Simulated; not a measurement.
# Collinear magnetic orders of free-standing triangular Cr monolayer

Wanted: the moments of free-standing triangular Cr monolayer and the energy of each order that was tried.

Method: PBEsol; plane-wave spin-polarised DFT, collinear, PAW, relaxation of atoms; PAW set soft_1.

## Step 1: The structure

The cell holds 1 atom: 1 Cr. Cell: a = 2.867 Å, b = 2.867 Å, c = 14.000 Å, α = 90.0°, β = 90.0°, γ = 120.0°. model lattice. Vacuum lies along c.

## Step 2: A first, coarse relaxation

File input.yaml:

```yaml
crystal:
  lattice:
    - [2.867, 0.0, 0.0]
    - [-1.4335, 2.482895, 0.0]
    - [0.0, 0.0, 14.0]
  atoms:
    - { symbol: Cr, position: [0.0, 0.0, 0.5], spin: 2.5 }
magnetization:
  spin_polarized: true
kpoints:
  mp_grid: { grid: [12, 12, 1] }
hamiltonian:
  xc: pbesol
  pseudopotentials: { kind: paw, paw: { folder: soft_1 }, xc_functional: pbe }
scf:
  occupations: { method: fermi_dirac, width: 0.1 }
  lower_state_search: "off"
relax:
  adjacent_minimum: "off"
  f_tol: 0.05
  max_steps: 40
```

Run with:

```console
$ dft run input.yaml --threads 4 --pin off --max-ram 8192MiB --backend cpu --events-out ev --progress --plain --runs-dir out
```

Numbers of over 12 decimals in the logs are rounded to 6 here.

The log of the run:

```text
Engine: dft, aarch64-unknown-linux-gnu
Pseudopotentials: kind: paw
Pseudopotential: Cr, paw, valence charge 14, recommended cutoff 420 eV (normal), soft_1/Cr.paw
Functional definition: PBEsol
  exchange = pbesol_x
  correlation = pbesol_c
Crystal: 1 atoms, lattice volume = 99.658 Å³
Basis set: ecut = 420 eV, 1967 PW (Γ), exchange–correlation on 40×40×192 points (8 copies of the dense FFT grid, shifted against one another)
Bands: 13, of which v1, the nominal top of the filled ones, is band 7 counted from 1 (6 counted from 0)
Symmetry: 24 space group operations
Space group: P6/mmm (ITA 191), of the structure as read, at distance tolerance 4.6e-5 Å
Magnetic group: BNS 191.233 (UNI 1463), of the structure as read, at distance tolerance 4.6e-5 Å
k-points: 19 of 144
Non-local potential: Cr, projectors of the file, l = 0: 3, l = 1: 2, l = 2: 3, l = 3: 1
PAW form: soft (Blöchl's): semilocal exchange-correlation on the pseudo side does not see the compensation charge
PAW frozen core: Cr, regenerated for the run's functional, and the local potential with it (the file was generated under x = pbe(κ = 0.804, μ = 0.219515), c = pbe(β = 0.066725))
PAW one-centre angular grid: Cr, 590 points (default); XC on 64 Gauss nodes
Initial density: superposition of atomic densities (neutral atoms: chi_scale 0, normalization atom)
Starting moments: Σ|m| = 2.5 μB on 1 of 1 site
Initial wavefunctions: pseudopotential atomic-orbital guess
Functional: x = pbesol(κ = 0.804, μ = 0.123457), c = pbesol(β = 0.046)
SCF iter   1: F=—  HF=-3346.448862 eV  |F-HF|=—  |Δ(HF+E_count)|=         —  Δρ=5.73e-2 (↑5.73e-2 ↓2.13e-2)  dr2=5.61e0  dr2_m=4.51e-1  M=2.574 μB ∫|m|=2.576 μB  β_m=0.30  ethr=3.10e-3  ⟨swp⟩=5.7  Hψ=2676  notcnv=0
preconditioner: auto → LDOS  [metal: Δε(μ)=0.005 eV  Ē_g=5.004 eV  σ=0.100 eV  W_gap=0.01  n_scr=8 (ndim 8)  ℏωp=9.1 eV  f_vac=0.660  D(μ)=5.47/eV (n_scr^D=68)]
spin=Collinear: LDOS preconditioning applied to the charge; magnetization (m = ρ↑ − ρ↓) channel mixes plain (no charge-response kernel on spin).
SCF iter   2: F=—  HF=-3345.809448 eV  |F-HF|=—  |Δ(HF+E_count)|=   6.39e-1  Δρ=2.43e-2 (↑1.44e-2 ↓2.43e-2)  dr2=9.64e-1  dr2_m=1.65e-1  M=3.372 μB ∫|m|=3.374 μB  β_m=1.00  ethr=3.10e-3  ⟨swp⟩=2.5  Hψ=1213  notcnv=0
SCF iter   3: F=—  HF=-3345.932072 eV  |F-HF|=—  |Δ(HF+E_count)|=   1.23e-1  Δρ=2.09e-2 (↑2.09e-2 ↓2.09e-2)  dr2=8.13e-2  dr2_m=3.70e-1  M=4.056 μB ∫|m|=4.058 μB  β_m=1.00  ethr=3.10e-3  ⟨swp⟩=2.7  Hψ=885  notcnv=0
SCF iter   4: F=—  HF=-3346.042079 eV  |F-HF|=—  |Δ(HF+E_count)|=   1.10e-1  Δρ=5.36e-3 (↑5.36e-3 ↓5.27e-3)  dr2=6.48e-3  dr2_m=2.19e-2  M=4.256 μB ∫|m|=4.259 μB  β_m=1.00  ethr=5.81e-4  ⟨swp⟩=2.5  Hψ=1064  notcnv=0
SCF iter   5: F=—  HF=-3346.147154 eV  |F-HF|=—  |Δ(HF+E_count)|=   1.05e-1  Δρ=3.22e-3 (↑3.22e-3 ↓1.93e-3)  dr2=4.59e-3  dr2_m=4.76e-3  M=4.322 μB ∫|m|=4.325 μB  β_m=0.30  ethr=4.63e-5  ⟨swp⟩=2.6  Hψ=903  notcnv=0
Mixer restart at iter 5: flushing history
spin-set hold released at iteration 5 (site moments contracting): the magnetisation degrees of freedom join the quasi-Newton model from the next iteration; the mixer history was flushed
SCF iter   6: F=—  HF=-3346.226915 eV  |F-HF|=—  |Δ(HF+E_count)|=   7.98e-2  Δρ=3.68e-3 (↑3.68e-3 ↓2.02e-3)  dr2=5.35e-3  dr2_m=6.52e-3  M=4.349 μB ∫|m|=4.352 μB  β_m=0.65  ethr=3.28e-5  ⟨swp⟩=2.5  Hψ=849  notcnv=0
SCF iter   7: F=—  HF=-3346.309871 eV  |F-HF|=—  |Δ(HF+E_count)|=   8.30e-2  Δρ=1.16e-3 (↑1.16e-3 ↓1.13e-3)  dr2=2.58e-3  dr2_m=3.53e-4  M=4.437 μB ∫|m|=4.439 μB  β_m=0.62  ethr=3.28e-5  ⟨swp⟩=2.0  Hψ=981  notcnv=0
SCF iter   8: F=—  HF=-3346.310959 eV  |F-HF|=—  |Δ(HF+E_count)|=   1.09e-3  Δρ=1.40e-3 (↑1.40e-3 ↓7.76e-4)  dr2=5.47e-4  dr2_m=1.03e-3  M=4.449 μB ∫|m|=4.452 μB  β_m=0.81  ethr=1.84e-5  ⟨swp⟩=2.3  Hψ=887  notcnv=0
SCF iter   9: F=—  HF=-3346.311278 eV  |F-HF|=—  |Δ(HF+E_count)|=   3.19e-4  Δρ=4.68e-4 (↑4.68e-4 ↓4.12e-4)  dr2=3.58e-5  dr2_m=1.64e-4  M=4.460 μB ∫|m|=4.463 μB  β_m=0.85  ethr=3.91e-6  ⟨swp⟩=2.2  Hψ=661  notcnv=0
SCF iter  10: F=—  HF=-3346.311353 eV  |F-HF|=—  |Δ(HF+E_count)|=   7.49e-5  Δρ=1.26e-4 (↑1.26e-4 ↓8.48e-5)  dr2=2.31e-6  dr2_m=9.54e-6  M=4.467 μB ∫|m|=4.470 μB  β_m=0.84  ethr=2.56e-7  ⟨swp⟩=2.0  Hψ=690  notcnv=0  defer=1
SCF iter  11: F=—  HF=-3346.311362 eV  |F-HF|=—  |Δ(HF+E_count)|=   8.98e-6  Δρ=2.60e-5 (↑2.60e-5 ↓1.20e-5)  dr2=2.38e-7  dr2_m=3.16e-7  M=4.469 μB ∫|m|=4.472 μB  β_m=0.92  ethr=1.65e-8  ⟨swp⟩=2.1  Hψ=686  notcnv=0  defer=1
SCF iter  12: F=-3346.311362 eV  HF=-3346.311362 eV  |F-HF|=2.91e-10  |Δ(HF+E_count)|=   6.89e-8  Δρ=1.37e-6 (↑1.37e-6 ↓7.24e-7)  dr2=6.12e-10  dr2_m=9.29e-10  M=4.469 μB ∫|m|=4.472 μB  ethr=7.14e-10  ⟨swp⟩=4.3  Hψ=1344  notcnv=0
SCF 1 converged in 12 iterations: F = -3346.311362 eV  dr2 = 6.12e-10
[...]
relax step   1: F+E_penalty+E_count = -3346.31136210 eV  Δ(F+E_penalty+E_count) = +0.000e0 eV  max|allowed force component| = 0.000e0 eV/Å  Δτ_max = 0.0000 Å  (12 SCF iters, accepted)
SCF converged after 12 iterations
Magnetization: 4.4694 μB (9.2347 up, 4.7653 down)
Absolute magnetization: 4.4723 μB (∫|ρ↑−ρ↓|, with the PAW one-centre terms)
Spin contamination: 0.0053 ħ² per cell (⟨S²⟩ above its minimum at these occupations)
Per-site moments (μB) at R_I (Å): [(3.807484, 1.182638)]
Free energy (F): -3346.311362 eV
Harris-Foulkes:  -3346.311362 eV  (|F-HF|=2.91e-10)
Internal energy: -3346.265280 eV  (E = F + TS)
E sigma→0 (E₀):  -3346.288321 eV
Entropy (-TS):   -0.046082 eV (-46.082 meV/atom)
Fermi energy:    -1.275001 eV
--- Per-component energies (eV) ---
  E_band       = -417.808688
  E_kinetic    = 297.904557
  E_local      = -6095.547131  (includes V_loc(G=0)·N_el)
  E_nonlocal   = 53.013806
  E_hartree    = 2873.838459
  E_xc         = -110.396337
  E_vxc        = -140.843112  (∫ρ·V_xc dr)
  E_paw        = -1197.705721  (= ΣΔE_a)
  E_vpaw       = -280.012698  (= ΣTr[D̂ρ^β])
  E_aug_tail   = 0.000771  (compensation charges beyond the density's cutoff)
  E_ewald      = 832.466316
  E_core_change = 0.160000  (= ΣΔE_core)
  E_smearing   = -0.046082  (= −TS)
  E_closure    = -0.000000  (closes the sum)
  Σ components = -3346.311362   (vs F -3346.311362, Δ=0.00e0)
--- Forces (eV/Å), atoms counted from 1 ---
  atom   1  Cr     0.00000000     0.00000000     0.00000000
  max |Σ_I F_I| component: 1.84e-30 eV/Å
--- Relaxed structure (1 steps of the walk, 1 accepted, 0 SCFs on fresh bases) ---
  F+E_penalty+E_count = -3346.31136210 eV   max|allowed force component| = 0.000e0 eV/Å
  atoms:
    - { symbol: Cr, position: [0.0, 0.0, 0.5] }
```

Wall time 0.97 s (4 threads of Arm Neoverse V2, shared host); peak memory 0.33 GiB; 3.1 s of CPU time.

The forces vanish from the start, and no atom moves.

## Step 3: Relaxation

input.yaml, the sections that differ from step 2:

```yaml
crystal:
  lattice:
    - [2.8670001, 0.0, 0.0]
    - [-1.43350005, 2.48289492, 0.0]
    - [0.0, 0.0, 14.0]
  atoms:
    - { symbol: Cr, position: [0.0, 0.0, 0.5], spin: 2.5 }
kpoints:
  mp_grid: { grid: [18, 18, 1] }
relax:
  adjacent_minimum: "off"
  f_tol: 0.01
  max_steps: 60
# magnetization, hamiltonian, scf: as in step 2
```

The log of the run:

```text
[...]
Crystal: 1 atoms, lattice volume = 99.658 Å³
Basis set: ecut = 420 eV, 1967 PW (Γ), exchange–correlation on 40×40×192 points (8 copies of the dense FFT grid, shifted against one another)
Bands: 13, of which v1, the nominal top of the filled ones, is band 7 counted from 1 (6 counted from 0)
Symmetry: 24 space group operations
[...]
k-points: 37 of 324
[...]
Starting moments: Σ|m| = 2.5 μB on 1 of 1 site
[...]
SCF iter   1: F=—  HF=-3346.448941 eV  |F-HF|=—  |Δ(HF+E_count)|=         —  Δρ=5.75e-2 (↑5.75e-2 ↓2.13e-2)  dr2=5.62e0  dr2_m=4.57e-1  M=2.572 μB ∫|m|=2.574 μB  β_m=0.30  ethr=3.10e-3  ⟨swp⟩=5.6  Hψ=5207  notcnv=0
[...]
SCF iter  12: F=-3346.313741 eV  HF=-3346.313741 eV  |F-HF|=1.11e-10  |Δ(HF+E_count)|=   6.09e-8  Δρ=9.35e-7 (↑9.35e-7 ↓7.28e-7)  dr2=1.35e-10  dr2_m=6.07e-10  M=4.460 μB ∫|m|=4.463 μB  ethr=7.14e-10  ⟨swp⟩=4.2  Hψ=2584  notcnv=0
SCF 1 converged in 12 iterations: F = -3346.313741 eV  dr2 = 1.35e-10
[...]
relax step   1: F+E_penalty+E_count = -3346.31374098 eV  Δ(F+E_penalty+E_count) = +0.000e0 eV  max|allowed force component| = 0.000e0 eV/Å  Δτ_max = 0.0000 Å  (12 SCF iters, accepted)
SCF converged after 12 iterations
Magnetization: 4.4598 μB (9.2299 up, 4.7701 down)
Absolute magnetization: 4.4627 μB (∫|ρ↑−ρ↓|, with the PAW one-centre terms)
[...]
Per-site moments (μB) at R_I (Å): [(3.800071, 1.182638)]
Free energy (F): -3346.313741 eV
[...]
Internal energy: -3346.271066 eV  (E = F + TS)
E sigma→0 (E₀):  -3346.292404 eV
Entropy (-TS):   -0.042675 eV (-42.675 meV/atom)
Fermi energy:    -1.263632 eV
[...]
--- Relaxed structure (1 steps of the walk, 1 accepted, 0 SCFs on fresh bases) ---
  F+E_penalty+E_count = -3346.31374098 eV   max|allowed force component| = 0.000e0 eV/Å
  atoms:
    - { symbol: Cr, position: [0.0, 0.0, 0.5] }
```

Run time: 1.5 s. Hardware: 4 threads; peak memory 0.37 GiB; 5.1 s of CPU time.

The forces vanish from the start, and no atom moves.

## Step 4: Start 1: ferro +

The first start has every moment pointing the same way.

Edit input.yaml of step 3 so:

```diff
@@ -17,5 +17,6 @@
   lower_state_search: "off"
-relax:
-  adjacent_minimum: "off"
-  f_tol: 0.01
-  max_steps: 60
+checkpoint:
+  write: ground.run
+  compress: false
+  write_wavefunctions: false
+  write_every: 100000
```

The log of the run:

```text
[...]
Crystal: 1 atoms, lattice volume = 99.658 Å³
Basis set: ecut = 420 eV, 1967 PW (Γ)
Bands: 13, of which v1, the nominal top of the filled ones, is band 7 counted from 1 (6 counted from 0)
Symmetry: 24 space group operations
[...]
k-points: 37 of 324
[...]
Starting moments: Σ|m| = 2.5 μB on 1 of 1 site
[...]
SCF iter   1: F=—  HF=-3346.448947 eV  |F-HF|=—  |Δ(HF+E_count)|=         —  Δρ=5.75e-2 (↑5.75e-2 ↓2.13e-2)  dr2=5.62e0  dr2_m=4.57e-1  M=2.572 μB ∫|m|=2.574 μB  β_m=0.30  ethr=3.10e-3  ⟨swp⟩=5.6  Hψ=5205  notcnv=0
[...]
SCF iter  12: F=-3346.313732 eV  HF=-3346.313732 eV  |F-HF|=3.77e-10  |Δ(HF+E_count)|=   6.00e-8  Δρ=9.98e-7 (↑9.98e-7 ↓7.15e-7)  dr2=2.08e-10  dr2_m=6.38e-10  M=4.460 μB ∫|m|=4.463 μB  ethr=7.14e-10  ⟨swp⟩=2.2  Hψ=1817  notcnv=0
SCF 1 converged in 12 iterations: F = -3346.313732 eV  dr2 = 2.08e-10
[...]
SCF converged after 12 iterations
Magnetization: 4.4598 μB (9.2299 up, 4.7701 down)
Absolute magnetization: 4.4628 μB (∫|ρ↑−ρ↓|, with the PAW one-centre terms)
[...]
Per-site moments (μB) at R_I (Å): [(3.800081, 1.182638)]
Free energy (F): -3346.313732 eV
[...]
Internal energy: -3346.271057 eV  (E = F + TS)
E sigma→0 (E₀):  -3346.292395 eV
Entropy (-TS):   -0.042675 eV (-42.675 meV/atom)
Fermi energy:    -1.263705 eV
[...]
```

The job ended after 1.4 s (4 threads; peak memory 0.35 GiB; 4.7 s of CPU time).

Site moment by atom:

| atom | site moment (μB) |
| --- | --- |
| Cr1 | 3.80 |

The run ends ferromagnetic, with moments up to 3.80 μB.

## Step 5: Start 2: antiferro q=(0,1/2,0) +−

Wavevectors q are in fractions of the reciprocal vectors of the first cell as typed.

Now an order with opposed moments, at the same cutoff and smearing.

The cell is doubled to 2 atoms to hold this order.

input.yaml, the sections that differ from step 4:

```yaml
crystal:
  lattice:
    - [2.8670001, 0.0, 0.0]
    - [-2.8670001, 4.96578984, 0.0]
    - [0.0, 0.0, 14.0]
  atoms:
    - { symbol: Cr, position: [0.0, 0.0, 0.5], spin: 2.5 }
    - { symbol: Cr, position: [0.0, 0.5, 0.5], spin: -2.5 }
kpoints:
  mp_grid: { grid: [18, 9, 1] }
output:
  write_density: true
  write_potential: true
  elf: true
  volumetric_format: npy
# magnetization, hamiltonian, scf, checkpoint: as in step 4
```

The log of the run:

```text
[...]
Crystal: 2 atoms, lattice volume = 199.317 Å³
Basis set: ecut = 420 eV, 3919 PW (Γ)
Bands: 21, of which v1, the nominal top of the filled ones, is band 14 counted from 1 (13 counted from 0)
Symmetry: 8 space group operations
[...]
k-points: 50 of 162
[...]
Starting moments: Σ|m| = 5 μB on 2 of 2 sites
Starting magnetic order: antiferromagnet; a translation exchanges its spin sublattices: spin-degenerate at every k-point
[...]
SCF iter   1: F=—  HF=-6693.596482 eV  |F-HF|=—  |Δ(HF+E_count)|=         —  Δρ=3.97e-2 (↑3.97e-2 ↓3.97e-2)  dr2=1.07e1  dr2_m=4.90e-1  M=0.000 μB ∫|m|=5.340 μB  β_m=1.00  ethr=3.10e-3  ⟨swp⟩=6.6  Hψ=4976  notcnv=0
[...]
SCF iter  11: F=-6693.317122 eV  HF=-6693.317122 eV  |F-HF|=5.60e-8  |Δ(HF+E_count)|=   1.52e-6  Δρ=5.96e-6 (↑5.96e-6 ↓5.96e-6)  dr2=6.52e-8  dr2_m=3.71e-8  M=0.000 μB ∫|m|=8.697 μB  ethr=3.57e-10  ⟨swp⟩=2.9  Hψ=4059  notcnv=0
SCF 1 converged in 11 iterations: F = -6693.317122 eV  dr2 = 6.52e-8
[...]
WARN: The output density's exchange-correlation potential varies sharply where the density is thin. Do not read a vacuum level from v_tot or v_xc, or from such a field of the output density. On a cell that repeats whose density bears no net charge and no dipole along the vacuum's axis use v_es (v_loc + v_h of the components); under efield.dipole_correction with no amplitude use v_es + v_field, which holds any externa [...]
SCF converged after 11 iterations
Magnetization: 0.0000 μB (14.0000 up, 14.0000 down)
Absolute magnetization: 8.6971 μB (∫|ρ↑−ρ↓|, with the PAW one-centre terms)
[...]
Per-site moments (μB) at R_I (Å): [(3.871858, 1.182638), (-3.871858, 1.182638)]
Free energy (F): -6693.317122 eV
[...]
Internal energy: -6693.256995 eV  (E = F + TS)
E sigma→0 (E₀):  -6693.287058 eV
Entropy (-TS):   -0.060128 eV (-30.064 meV/atom)
Fermi energy:    -1.392523 eV
[...]
--- Band table (eV; the first three rows and the last of 100) ---
  k-point 0 ↑: bands = [... 10 lower, -2.5032, -2.3865, -1.7442, -1.4704, -0.8155, -0.1037, 0.3204, 0.9899, ... 3 higher]
  k-point 1 ↑: bands = [... 10 lower, -2.5035, -2.3770, -1.7264, -1.4697, -0.7954, -0.4311, 0.2728, 0.9974, ... 3 higher]
  k-point 2 ↑: bands = [... 10 lower, -2.5041, -2.3529, -1.6800, -1.4679, -1.1783, -0.7453, 0.1995, 0.9973, ... 3 higher]
  k-point 49 ↓: bands = [... 10 lower, -2.5465, -1.9794, -1.8252, -1.5328, -0.5538, 0.1448, 1.0981, 1.4506, ... 3 higher]
```

Elapsed: 3.8 s, on 4 threads; peak memory 0.74 GiB; 14 s of CPU time.

Site moment by atom:

| atom | site moment (μB) |
| --- | --- |
| Cr1 | 3.87 |
| Cr2 | -3.87 |

The run ends antiferromagnetic, with moments up to 3.87 μB, 345 meV an atom below the first run in free energy.

## Step 6: The states side by side

Lowest of the starts tried; no proof of the ground state. Ranking, by row:

| typed order | final state | order kept | energy over the lowest (meV an atom) | energy (meV a magnetic atom) | largest moment (μB) | net moment (μB a cell) | atoms |
| --- | --- | --- | --- | --- | --- | --- | --- |
| antiferro q=(0,1/2,0) +- | antiferromagnetic | yes | 0 | 0 | 3.872 | 0 | 2 |
| ferro + | ferromagnetic | yes | 344.8 | 344.8 | 3.8 | 4.46 | 1 |

## Step 7: What came out

| Item | Value |
| --- | --- |
| lowest state found | antiferromagnetic (typed antiferro q=(0,1/2,0) +−) |
| largest site moment in that state | 3.87 μB |
| net moment a cell in that state | 0 μB |
| next state | ferromagnetic, 345 meV a magnetic atom higher |

**Reading.** Of the runs that finished, the antiferromagnetic state from the start «antiferro q=(0,1/2,0) +−» lies lowest, with moments up to 3.87 μB, 345 meV a magnetic atom below the next, a ferromagnetic state. The moments on Cr change by no more than 2 % between the orders, so they keep their size. A coupling run on the lowest state with moments reads a negative rotation (-53 meV a cell at q = (0.25, -0.25, 0.00) of its cell, a point of a coarse mesh), so another order, collinear or not, may lie lower; for orders in the ranking the self-consistent energies outweigh this reading.

What this leaves open: Only free energies at a smearing of 0.1 eV are compared; with states at the Fermi level the differences shift at zero width. Only the starts of this study were tried; further patterns, canted and longer-period orders are not in the ranking. The program's own search for lower states was off in the run that this rests on.

[Logs and program files are shortened in this print: banners, set-up blocks, solver, clock and traceback lines can be left out without a mark of their own.]

[Logs are printed without paths, hosts, clocks, repeated set-up lines and the standing remarks that a program may print on its own settings, such as how far it seeks lower states.]

[Hosts, paths, dates, database ids (printed as entryN), source tags and the programs' standing remarks are cut or masked in the printed files.]

[Where a cell is said to come from a database of computed structures, the database is the Materials Project.]
